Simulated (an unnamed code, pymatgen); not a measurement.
# Diffraction from MgGaSi with Mg on site 3 exchanged with Ga on site 1

```cif
data_sample
_cell_length_a 4.11975
_cell_length_b 4.11975
_cell_length_c 4.00586
_cell_angle_alpha 90.0000
_cell_angle_beta 90.0000
_cell_angle_gamma 120.0000
_space_group_name_H-M_alt 'P 1'
_space_group_IT_number 1
loop_
_space_group_symop_operation_xyz
  'x,y,z'
loop_
_atom_site_label
_atom_site_type_symbol
_atom_site_fract_x
_atom_site_fract_y
_atom_site_fract_z
_atom_site_occupancy
  Ga1 Ga 0.333333 0.666667 0.500000 1
  Si1 Si 0.666667 0.333333 0.500000 1
  Mg1 Mg 0.000000 0.000000 0.000000 1
```

A made-up structure: cell and coordinates come from a PBE relaxation of a made-up starting structure.

The pattern is calculated, not measured: kinematic powder X-ray diffraction, neutral independent atoms without anomalous dispersion, Lorentz-polarisation factor of an unpolarised beam without monochromator (pymatgen; no thermal factor).

Radiation: Cu Kα1 X-rays, λ = 1.54056 Å; lines of intensity 0.1 or more. Sites are counted in the order of the table. The series: Mg on site 3 exchanged with Ga on site 1. At x = 0.5 the mixed sites hold 0.5 Ga, 0.5 Mg (multiplicity 1); 0.5 Mg, 0.5 Ga (multiplicity 1), and the other members scale with x.

Line positions don't change along the series; relative intensities do.

| 2θ (°) | hkl | x = 0 | 0.02 | 0.1 | 0.5 |
| --- | --- | --- | --- | --- | --- |
| 22.17 | 001 | 38.8 | 36.9 | 29.7 | 5.4 |
| 24.94 | 100 | 30.3 | 28.4 | 21.3 | 5.3 |
| 33.61 | 101 | 100.0 | 100.0 | 100.0 | 100.0 |
| 43.92 | 2 -1 0 | 51.2 | 51.2 | 50.8 | 46.2 |
| 45.23 | 002 | 15.6 | 15.6 | 15.5 | 14.1 |
| 49.73 | 2 -1 1 | 25.2 | 23.9 | 19.0 | 3.1 |
| 51.16 | 200 | 4.4 | 4.1 | 3.1 | 0.8 |
| 52.34 | 102 | 8.1 | 7.6 | 5.8 | 1.5 |
| 56.42 | 201 | 21.7 | 21.7 | 21.7 | 21.6 |
| 64.88 | 2 -1 2 | 30.8 | 30.8 | 30.5 | 27.8 |
| 69.67 | 3 -1 0 | 3.3 | 3.1 | 2.3 | 0.6 |
| 70.46 | 003 | 1.5 | 1.4 | 1.1 | 0.2 |
| 70.65 | 202 | 3.2 | 3.0 | 2.2 | 0.6 |
| 74.13 | 3 -1 1 | 18.5 | 18.5 | 18.5 | 18.6 |
| 76.04 | 103 | 8.6 | 8.6 | 8.6 | 8.6 |
| 80.74 | 300 | 8.1 | 8.1 | 8.0 | 7.3 |
| 85.01 | 301 | 5.4 | 5.1 | 4.1 | 0.7 |
| 86.86 | 2 -1 3 | 5.1 | 4.9 | 3.9 | 0.7 |
| 87.04 | 3 -1 2 | 3.6 | 3.4 | 2.5 | 0.6 |
| 92.20 | 203 | 5.3 | 5.3 | 5.3 | 5.3 |
| 96.82 | 4 -2 0 | 5.5 | 5.5 | 5.5 | 5.0 |
| 97.75 | 302 | 10.9 | 10.8 | 10.8 | 9.8 |
| 100.56 | 004 | 1.8 | 1.7 | 1.7 | 1.6 |
| 101.11 | 4 -2 1 | 4.1 | 3.9 | 3.1 | 0.5 |
| 102.23 | 4 -1 0 | 1.4 | 1.3 | 1.0 | 0.2 |

Among lines that reach an intensity of 2 and stay in both lists, at x = 0.5 2 -1 1 falls most (25.2 to 3.1). Each list is scaled to its own strongest line, so a change of that line moves all others; ratios of lines are what counts.

The contrast between Mg and Ga is 19 electrons for X-rays and 1.91 fm for neutrons (5.375 and 7.288 fm).

**Question.** A further sample has I(203) = 5.31 and I(2 -1 1) = 16.28. What is x?

The ratio I(203)/I(2 -1 1) runs 0.211 at 0, 0.222 at 0.02, 0.279 at 0.1, 1.731 at 0.5. The sample's 0.326 interpolates to 0.134 on a logarithmic scale of the ratio; the value used was 0.15, and the gap shows how far the curve bends between the points.

The same ends with neutrons of λ = 2.52 Å (no thermal factor), 2θ from 10° to 80°, the lines of either list (24 at most); a dash means under 0.1:

```csv
2θ (°),hkl,x = 0,0.5
36.67,001,9.8,4.4
41.36,100,4.9,2.9
56.45,101,100.0,100.0
75.42,2 -1 0,72.1,68.4
77.96,002,23.1,21.9
```

Measured cost of this study's runs, whether or not they are used above (MgGaSi), all on 4 threads of Arm Neoverse V2, shared host:

| program | run | level | atoms | k-mesh | cutoff | runs | wall time |
| --- | --- | --- | --- | --- | --- | --- | --- |
| pymatgen | X-ray powder pattern | – | – | – | – | 4 | 1.1 s each |
| pymatgen | neutron powder pattern | – | – | – | – | 2 | 1.1 s each |
| unnamed code | cell relaxation | PBE | 3 | 8×8×7 | 420 eV | 1 | 9.6 s |

[Logs are printed without paths, hosts, clocks, repeated set-up lines and the standing remarks that a program may print on its own settings, such as how far it seeks lower states.]

[A formula made up here can match a known compound.]
